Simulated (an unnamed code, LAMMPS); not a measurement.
# How settings change the result for liquid mixture of formic acid and dimethyl sulfoxide at 300 K (180 atoms), part 2 of 3

Aim: see how far forces, energy, pressure and gap of liquid mixture of formic acid and dimethyl sulfoxide at 300 K (180 atoms) move when the settings change, and what each change costs. A setting counts as converged where the r.m.s. difference of forces stays under 1 % of the r.m.s. force.

unnamed code; Kohn-Sham DFT, PBE+D4, PAW (set soft_2), plane waves.

The cell: 36 C, 7 S, 51 O and 86 H. The network of contacts between molecules at the start is that of the classical potential that made the cell. The density was typed from a rule of thumb and may lie off the real one at this temperature. Only the Γ point is sampled in the main run, in a cell whose shortest periodic width is 13 Å.

So far. Step 4 (R2SCAN+rVV10 (500 eV)): Forces differ from the reference by 228 meV/Å r.m.s., 27 % of their size; the pressure by -2.0 GPa and the gap by +0.45 eV. It took 1.7 min and 11 cycles; the reference's time can't be set against it, since the two runs asked for unlike analyses.

## Step 5: K-mesh 2×2×2

Large cells are often run on few k-points; this run checks whether the reference had enough.

This step: Kohn-Sham DFT, PBE+D4, PAW (set soft_2), plane waves (unnamed code).

Input file input.yaml:

```yaml
crystal:
  lattice:
    - [13.01351, 0.0, 0.0]
    - [0.0, 13.01351, 0.0]
    - [0.0, 0.0, 13.01351]
  atoms:
    [... the 180 atom lines of step 3 ...]
kpoints:
  mp_grid: { grid: [2, 2, 2] }
hamiltonian:
  xc: pbe
  dispersion: d4
scf:
  occupations: { method: gaussian, width: 0.025 }
output:
  forces: true
  stress: true
  populations: true
  dos:
    method: { smearing: { sigma: 0.15 } }
    de: 0.1
    projected: { site_lists: { C: [C], H: [H], O: [O], S: [S] } }
  eigenvalues: true
```

Run with:

```sh
$ dft run input.yaml --threads 8 --pin off --max-ram 15872MiB --backend cpu --events-out ev --progress --plain --runs-dir out
```

Numbers of over 12 decimals in the logs are rounded to 6 here.

Output:

```text
[...]
Crystal: 180 atoms, lattice volume = 2203.857 Å³
Basis set: ecut = 420 eV, 43003 PW (Γ), exchange–correlation on 180×180×180 points (8 copies of the dense FFT grid, shifted against one another)
Bands: 469, of which v1, the nominal top of the filled ones, is band 289 counted from 1 (288 counted from 0)
Symmetry: 1 space group operations
[...]
k-points: 8
[...]
SCF iter   1: F=—  HF=-45643.004371 eV  |F-HF|=—  |Δ(HF+E_count)|=         —  Δρ=5.95e-3  dr2=1.04e0  ethr=1.77e-3  ⟨swp⟩=6.0  Hψ=17437  notcnv=0  defer=585
[...]
SCF iter  10: F=—  HF=-45642.712173 eV  |F-HF|=—  |Δ(HF+E_count)|=   1.66e-7  Δρ=3.85e-6  dr2=3.04e-7  ethr=2.02e-10  ⟨swp⟩=2.0  Hψ=4656  notcnv=0  defer=1404
SCF iter  11: F=-45642.712173 eV  HF=-45642.712173 eV  |F-HF|=2.74e-9  |Δ(HF+E_count)|=   1.27e-8  Δρ=9.21e-7  dr2=2.30e-8  ethr=1.73e-11  ⟨swp⟩=14.8  Hψ=23139  notcnv=0
SCF 1 converged in 11 iterations: F = -45642.712173 eV  dr2 = 2.30e-8
[...]
SCF converged after 11 iterations
Free energy (F): -45642.712173 eV
[...]
Internal energy: -45642.712173 eV  (E = F + TS)
E sigma→0 (E₀):  -45642.712173 eV
Fermi energy:    1.190370 eV
[...]
Σ components = -45642.712173   (vs F -45642.712173, Δ=0.00e0)
--- Forces (eV/Å), atoms counted from 1 ---
  atom   1  C      0.23941753    -0.24200414    -1.60141983
  atom   2  S     -0.74042759     0.25863038    -0.05373422
  atom   3  C      0.50687271     1.00222232     0.42082443
  atom   4  O      0.19474795    -0.20838001     0.17129993
[...]
atom 180  H      0.44518536     0.57813959     0.15155637
  max |Σ_I F_I| component: 4.98e-5 eV/Å
--- Stress (GPa, compression-positive) ---
       -0.560952       0.235241      -0.604148
        0.235241       1.129549      -0.068063
       -0.604148      -0.068064       1.547380
  P = ⅓ Tr σ = 0.7053 GPa (7.053 kbar)
--- Band table (eV; the first three rows and the last of 8) ---
[...]
--- Löwdin populations: 180 sites ---
  site symbol       q [e]
     0      C      4.6228
     1      S      4.7951
     2      C      4.6062
[...]
179      H      0.8076
  spilling = 0.014840 (of n_electrons = 578.000000)
```

The job ended after 2.1 min (8 threads of Intel Xeon 6975P-C (Granite Rapids), shared host; peak memory 13 GiB).

The program notes that it cut back its work space to fit the memory limit.

Forces differ from the reference by 0.28 meV/Å r.m.s., 0.034 % of their size, well within a tolerance of 1 %; the energy by -0.096 meV/atom. It took 2.1 min and 11 cycles; the reference's time can't be set against it, since the two runs asked for unlike analyses.

## Step 6: Cutoff 300 eV

The basis is cut, and this run measures the price in accuracy. It goes from 420 to 300 eV.

input.yaml, the sections that differ from step 5:

```yaml
kpoints:
  mp_grid: { grid: [1, 1, 1] }
output:
  forces: true
  stress: true
  populations: true
  dos:
    method: { smearing: { sigma: 0.08 } }
    de: 0.1
    projected: { site_lists: { C: [C], H: [H], O: [O], S: [S] } }
  eigenvalues: true
basis:
  ecutwfc: "300 eV"
# crystal, hamiltonian, scf: as in step 5
```

Output:

```text
Warning: basis.ecutwfc = 300 eV is below the records' recommended 420 eV, and the density's cutoff is lower with it unless basis.ecutrho_ratio is high enough to keep the records' density cutoff: compare with a run at a higher cutoff
[...]
Crystal: 180 atoms, lattice volume = 2203.857 Å³
Basis set: ecut = 300 eV, 25821 PW (Γ), exchange–correlation on 150×150×150 points (8 copies of the dense FFT grid, shifted against one another)
Bands: 469, of which v1, the nominal top of the filled ones, is band 289 counted from 1 (288 counted from 0)
Symmetry: 1 space group operations
[...]
k-points: 1
[...]
SCF iter   1: F=—  HF=-45609.681674 eV  |F-HF|=—  |Δ(HF+E_count)|=         —  Δρ=1.48e-2  dr2=1.91e0  ethr=1.77e-3  ⟨swp⟩=6.0  Hψ=2179  notcnv=0  defer=60
[...]
SCF iter  11: F=-45609.413930 eV  HF=-45609.413930 eV  |F-HF|=2.80e-8  |Δ(HF+E_count)|=   6.83e-8  Δρ=1.66e-6  dr2=6.08e-8  ethr=1.73e-11  ⟨swp⟩=15.0  Hψ=2805  notcnv=0
SCF 1 converged in 11 iterations: F = -45609.413930 eV  dr2 = 6.08e-8
[...]
SCF converged after 11 iterations
Free energy (F): -45609.413930 eV
[...]
Internal energy: -45609.413930 eV  (E = F + TS)
E sigma→0 (E₀):  -45609.413930 eV
Fermi energy:    1.199405 eV
[...]
--- Forces (eV/Å), atoms counted from 1 ---
  atom   1  C      0.33417098    -0.12081542    -1.57543045
  atom   2  S     -0.81846206     0.26363798    -0.09331128
  atom   3  C      0.60709770     0.87231282     0.38526732
  atom   4  O      0.21960696    -0.19105315     0.20799086
  atom   5  H      0.49321699    -0.69362260    -0.88388059
  atom   6  H     -0.79762228     0.18362801    -0.02588206
  atom   7  H     -0.03326402     0.09570713     2.08979540
  atom   8  H      0.06280164    -0.33114669     0.28641731
  atom   9  H     -0.38513429    -0.08732601    -0.34737117
  atom  10  H      0.14867285    -0.16225334    -0.10378315
  atom  11  C     -0.45274001     0.74591373    -0.29051797
  atom  12  S     -0.30357121    -0.20395964    -1.81050336
  atom  13  C     -0.84403499     0.01695401    -0.69047623
  atom  14  O     -0.18228860     1.25169772     1.21591303
[...]
atom 179  H     -0.22483976     0.45024351     0.37653822
  atom 180  H      0.41269158     0.47934941     0.04920949
  max |Σ_I F_I| component: 6.30e-5 eV/Å
--- Stress (GPa, compression-positive) ---
        0.005325       0.259595      -0.570815
        0.259596       1.500802      -0.069549
       -0.570815      -0.069550       2.007955
  P = ⅓ Tr σ = 1.1714 GPa (11.714 kbar)
--- Band table (eV) ---
[...]
--- Löwdin populations: 180 sites ---
  site symbol       q [e]
     0      C      4.6255
     1      S      4.7921
     2      C      4.6086
[...]
179      H      0.8070
  spilling = 0.014642 (of n_electrons = 578.000000)
```

The job ended after 11 s (8 threads; peak memory 2.1 GiB).

The program notes that the cutoff lies under the one recommended for these potentials.

Forces differ from the reference by 109 meV/Å r.m.s., 13 % of their size, far over a tolerance of 1 %; the energy by +185 meV/atom, the pressure by +0.47 GPa and the gap by +0.0067 eV. The setting is coarser than the default on purpose.

## Step 7: Functional r2SCAN+D4 (500 eV)

The meta-GGA r2SCAN uses the kinetic energy density as well as the density and its gradient. Besides, the parameters of the dispersion term change with the functional and the cutoff goes from 420 to 500 eV.

This step: Kohn-Sham DFT, r2SCAN+D4, PAW (set soft_2), plane waves (unnamed code).

input.yaml: that of step 6 with these lines changed.

```diff
@@ -10,3 +10,3 @@
 hamiltonian:
-  xc: pbe
+  xc: r2scan
   dispersion: d4
@@ -17,3 +17,3 @@
   stress: true
-  populations: true
+  populations: intrinsic
   dos:
@@ -23,3 +23 @@
   eigenvalues: true
-basis:
-  ecutwfc: "300 eV"
```

Output:

```text
[...]
Crystal: 180 atoms, lattice volume = 2203.857 Å³
Basis set: ecut = 500 eV, 55803 PW (Γ), exchange–correlation on 384×384×384 points (64 copies of the dense FFT grid, shifted against one another)
Bands: 469, of which v1, the nominal top of the filled ones, is band 289 counted from 1 (288 counted from 0)
Symmetry: 1 space group operations
[...]
k-points: 1
[...]
SCF iter   1: F=—  HF=-45751.154003 eV  |F-HF|=—  |Δ(HF+E_count)|=         —  Δρ=9.19e-3  dr2=2.16e0  dr2_τ=1.36e1  ethr=1.77e-3  ⟨swp⟩=7.0  Hψ=2189  notcnv=0  defer=78
[...]
SCF iter  10: F=—  HF=-45749.315153 eV  |F-HF|=—  |Δ(HF+E_count)|=   1.13e-6  Δρ=3.73e-6  dr2=3.18e-7  dr2_τ=4.19e-8  ethr=2.82e-10  ⟨swp⟩=2.0  Hψ=572  notcnv=0  defer=176
SCF iter  11: F=-45749.315154 eV  HF=-45749.315154 eV  |F-HF|=7.20e-8  |Δ(HF+E_count)|=   2.92e-7  Δρ=1.22e-6  dr2=3.87e-8  dr2_τ=5.04e-9  ethr=1.73e-11  ⟨swp⟩=16.0  Hψ=3103  notcnv=0
SCF 1 converged in 11 iterations: F = -45749.315154 eV  dr2 = 3.87e-8
[...]
SCF converged after 11 iterations
Free energy (F): -45749.315154 eV
[...]
Internal energy: -45749.315154 eV  (E = F + TS)
E sigma→0 (E₀):  -45749.315154 eV
Fermi energy:    1.090235 eV
[...]
Σ components = -45749.315154   (vs F -45749.315154, Δ=0.00e0)
--- Forces (eV/Å), atoms counted from 1 ---
  atom   1  C      0.22274424    -0.39802254    -1.68514590
  atom   2  S     -0.58460639     0.21844994     0.42434827
  atom   3  C      0.48388746     1.09189279     0.44217131
  atom   4  O     -0.25760190    -0.18361724    -0.19974516
[...]
atom 180  H      0.51551057     0.76211663     0.31435573
  max |Σ_I F_I| component: 7.67e-5 eV/Å
--- Stress (GPa, compression-positive) ---
       -2.674530       0.216636      -0.531605
        0.216637      -0.642340      -0.040193
       -0.531606      -0.040193      -0.541051
  P = ⅓ Tr σ = -1.2860 GPa (-12.860 kbar)
--- Band table (eV) ---
[...]
--- intrinsic populations: 180 sites ---
  site symbol       q [e]
     0      C      4.7143
     1      S      4.8354
     2      C      4.6952
[...]
179      H      0.8283
  spilling = -0.000000 (of n_electrons = 578.000000)
```

Wall time 33 s (8 threads); peak memory 6.2 GiB; 3.9 min of CPU time.

Forces differ from the reference by 247 meV/Å r.m.s., 29 % of their size; the pressure by -2.0 GPa and the gap by +0.46 eV. It took 33 s and 11 cycles; the reference's time can't be set against it, since the two runs asked for unlike analyses.

## Step 8: Support functions low

The cell is solved in localised support functions.

This step: Kohn-Sham DFT, PBE+D4, PAW (set soft_2), localised support functions (low) (unnamed code).

input.yaml, the sections that differ from step 7:

```yaml
hamiltonian:
  xc: pbe
  dispersion: d4
scf:
  occupations: { method: gaussian, width: 0.025 }
  eigensolver: { kind: { support_functions: { accuracy: low } } }
  max_iter: 150
output:
  forces: true
  stress: true
  populations: true
  dos:
    method: { smearing: { sigma: 0.08 } }
    de: 0.1
    projected: { site_lists: { C: [C], H: [H], O: [O], S: [S] } }
  eigenvalues: true
# crystal, kpoints: as in step 7
```

Output:

```text
Warning: scf.eigensolver.kind.support_functions: disabling space-group detection — the functions' gradient is summed over unrotated k-points, so no spatial operation reduces the k-mesh or symmetrises the density; time reversal is kept, so that k and −k are solved as one point where they differ and the mesh holds both, and exact exchange and, on two spinor components, a DFT+U term hold to it where the run has them: [...]
settings of this run that can trade accuracy for cost: scf.eigensolver.kind.support_functions; scf.eigensolver.kind.support_functions.accuracy: low [...]
[...]
Crystal: 180 atoms, lattice volume = 2203.857 Å³
Basis set: ecut = 420 eV, 43003 PW (Γ), exchange–correlation on 192×192×192 points (8 copies of the dense FFT grid, shifted against one another)
Bands: 347, of which v1, the nominal top of the filled ones, is band 289 counted from 1 (288 counted from 0)
Symmetry: 1 space group operations
k-points: 1
[...]
SCF iter   1: F=—  HF=-45657.080551 eV  |F-HF|=—  |Δ(HF+E_count)|=         —  Δρ=9.82e-2  dr2=2.08e2  ethr=1.00e-1
[...]
SCF iter  12: F=—  HF=-45643.559020 eV  |F-HF|=—  |Δ(HF+E_count)|=   3.54e-3  Δρ=3.88e-5  dr2=6.76e-5  ethr=3.37e-8  κ⁻¹=1.4e-4(r=7)
SCF iter  13: F=-45643.560288 eV  HF=-45643.560297 eV  |F-HF|=9.18e-6  |Δ(HF+E_count)|=   1.28e-3  Δρ=2.11e-5  dr2=1.82e-5  ethr=1.17e-8
SCF 1 converged in 13 iterations: F = -45643.576887 eV  dr2 = 1.82e-5
[...]
output.dos: on the support functions the solved levels are converged up to 3.784 eV from the Fermi level, so that the curves end at 3.301 eV, below the run's highest bands: a larger scf.n_extra_bands or scf.max_iter (beside forces or a stress its default or more) can extend them
SCF converged after 13 iterations
Stability not checked: this state was not tested for a lower state beside it, because the mixer in use, unlike msr1, does not test its closes by its own steps (another_mixer; see scf.mixing.algorithm and scf.lower_state_search)
Free energy (F): -45643.576887 eV
[...]
Internal energy: -45643.576887 eV  (E = F + TS)
E sigma→0 (E₀):  -45643.576887 eV
Fermi energy:    1.189388 eV
[...]
Σ components = -45643.576887   (vs F -45643.576887, Δ=0.00e0)
--- Forces (eV/Å), atoms counted from 1 ---
  atom   1  C      0.23539344    -0.25149822    -1.60195331
  atom   2  S     -0.74035320     0.25737334    -0.05200843
  atom   3  C      0.50088732     1.00884281     0.42365406
  atom   4  O      0.19451174    -0.20666091     0.16982411
[...]
atom 180  H      0.44788093     0.58410618     0.15786164
  max |Σ_I F_I| component: 1.43e-3 eV/Å
--- Stress (GPa, compression-positive) ---
       -0.601412       0.234384      -0.597724
        0.234385       1.091880      -0.065397
       -0.597723      -0.065401       1.494168
  P = ⅓ Tr σ = 0.6615 GPa (6.615 kbar)
--- Band table (eV) ---
[...]
--- Löwdin populations: 180 sites ---
  site symbol       q [e]
     0      C      4.6224
     1      S      4.7953
     2      C      4.6059
[...]
179      H      0.8077
  spilling = 0.014850 (of n_electrons = 578.000000)
[...]
```

It took 73 s on 8 threads; peak memory 3.9 GiB; 9.1 min of CPU time.

The program notes that the band table was not solved further than the SCF left it and it switched symmetry off.

Keys that differ from the reference: support_functions.accuracy = "low" and scf.max_iter = 150.

Forces differ from the reference by 8.1 meV/Å r.m.s., 0.96 % of their size, within a tolerance of 1 %; the energy by -4.9 meV/atom and the pressure by -0.044 GPa. It took 73 s and 13 cycles; the reference's time can't be set against it, since the two runs asked for unlike analyses.

## Step 9: Norm-conserving potentials (1240 eV)

Another set of potentials is tried, to see how much of the result hangs on them. Both sets freeze the same number of core electrons. Besides, the cutoff goes from 420 to 1240 eV.

This step: Kohn-Sham DFT, PBE+D4, norm-conserving pseudopotentials, plane waves (unnamed code).

input.yaml: that of step 8 with these lines changed.

```diff
@@ -12,6 +12,5 @@
   dispersion: d4
+  pseudopotentials: { kind: nc }
 scf:
   occupations: { method: gaussian, width: 0.025 }
-  eigensolver: { kind: { support_functions: { accuracy: low } } }
-  max_iter: 150
 output:
```

Output:

```text
[...]
Crystal: 180 atoms, lattice volume = 2203.857 Å³
Basis set: ecut = 1240 eV, 218695 PW (Γ), exchange–correlation on 300×300×300 points (8 copies of the dense FFT grid, shifted against one another)
Bands: 469, of which v1, the nominal top of the filled ones, is band 289 counted from 1 (288 counted from 0)
Symmetry: 1 space group operations
[...]
k-points: 1
[...]
SCF iter   1: F=—  HF=-33113.119592 eV  |F-HF|=—  |Δ(HF+E_count)|=         —  Δρ=1.10e-1  dr2=2.46e2  ethr=3.10e-3  ⟨swp⟩=7.0  Hψ=2716  notcnv=0  defer=75
[...]
SCF iter  13: F=—  HF=-33031.464650 eV  |F-HF|=—  |Δ(HF+E_count)|=   2.36e-7  Δρ=2.43e-6  dr2=1.30e-7  ethr=1.73e-11  ⟨swp⟩=20.0  Hψ=4644  notcnv=0
SCF iter  14: F=-33031.464650 eV  HF=-33031.464650 eV  |F-HF|=1.08e-8  |Δ(HF+E_count)|=   8.22e-9  Δρ=1.01e-6  dr2=2.17e-8  ethr=1.73e-11  ⟨swp⟩=6.0  Hψ=1914  notcnv=0
SCF 1 converged in 14 iterations: F = -33031.464650 eV  dr2 = 2.17e-8
SCF converged after 14 iterations
Free energy (F): -33031.464650 eV
[...]
Internal energy: -33031.464650 eV  (E = F + TS)
E sigma→0 (E₀):  -33031.464650 eV
Fermi energy:    1.184454 eV
[...]
Σ components = -33031.464650   (vs F -33031.464650, Δ=0.00e0)
--- Forces (eV/Å), atoms counted from 1 ---
  atom   1  C      0.23507854    -0.26000793    -1.59553463
  atom   2  S     -0.73785245     0.25697376    -0.06597848
  atom   3  C      0.49643932     1.00933295     0.42920573
  atom   4  O      0.19710030    -0.20097838     0.17175523
[...]
atom 180  H      0.44949692     0.58410371     0.15759454
  max |Σ_I F_I| component: 2.27e-5 eV/Å
--- Stress (GPa, compression-positive) ---
       -0.655114       0.235520      -0.590989
        0.235520       1.053645      -0.067799
       -0.590989      -0.067799       1.441190
  P = ⅓ Tr σ = 0.6132 GPa (6.132 kbar)
--- Band table (eV) ---
[...]
--- Löwdin populations: 180 sites ---
  site symbol       q [e]
     0      C      4.5940
     1      S      4.7891
     2      C      4.5796
[...]
179      H      0.8160
  spilling = 0.015241 (of n_electrons = 578.000000)
```

It took 72 s on 8 threads; peak memory 12 GiB.

Forces differ from the reference by 17 meV/Å r.m.s., 2.0 % of their size; the pressure by -0.092 GPa and the gap by -0.019 eV. It took 72 s and 14 cycles; the reference's time can't be set against it, since the two runs asked for unlike analyses.

## Step 10: Cost against change

Each row is set against the plane-wave reference (Kohn-Sham DFT, PBE+D4, PAW (set soft_2), plane waves; r.m.s. force component 0.849 eV/Å). Energies are set beside the reference only for runs with its functional, potentials and electron count. The program adds a Pulay correction for the finite basis to its stress, so pressure follows the cutoff otherwise than in a code without one. Times are for 8 threads of Intel Xeon 6975P-C (Granite Rapids), shared host. The reference's time includes ELF and grids, which some other runs skip.

```
                                 run  Δ force, r.m.s. (meV/Å)  share of r.m.s. force (%)  Δ energy (meV/atom)  Δ pressure (GPa)  Δ gap (eV)  cycles     time  host memory (GiB)
                           reference                        -                          -                    -                 -           -      11     18 s                3.2
               r2SCAN+rVV10 (500 eV)                      228                       26.9                    -             -1.99       0.453      11  1.7 min                7.9
                        k-mesh 2×2×2                    0.285                     0.0335              -0.0964           -2.0e-4     -8.0e-4      11  2.1 min                 13
                       cutoff 300 eV                      109                       12.8                  185             0.466      0.0067      11     11 s                2.1
       functional r2SCAN+D4 (500 eV)                      247                       29.1                    -             -1.99       0.456      11     33 s                6.2
               support functions low                     8.13                      0.958                -4.90            -0.044      0.0015      13     73 s                3.9
norm-conserving potentials (1240 eV)                     16.9                       1.99                    -           -0.0923     -0.0191      14     72 s                 12
```

(Part 2 of 3 ends here.)

[Logs are printed without paths, hosts, clocks, repeated set-up lines and the standing remarks that a program may print on its own settings, such as how far it seeks lower states.]

[Hosts, paths, dates, database ids (printed as entryN), source tags and the programs' standing remarks are cut or masked in the printed files.]
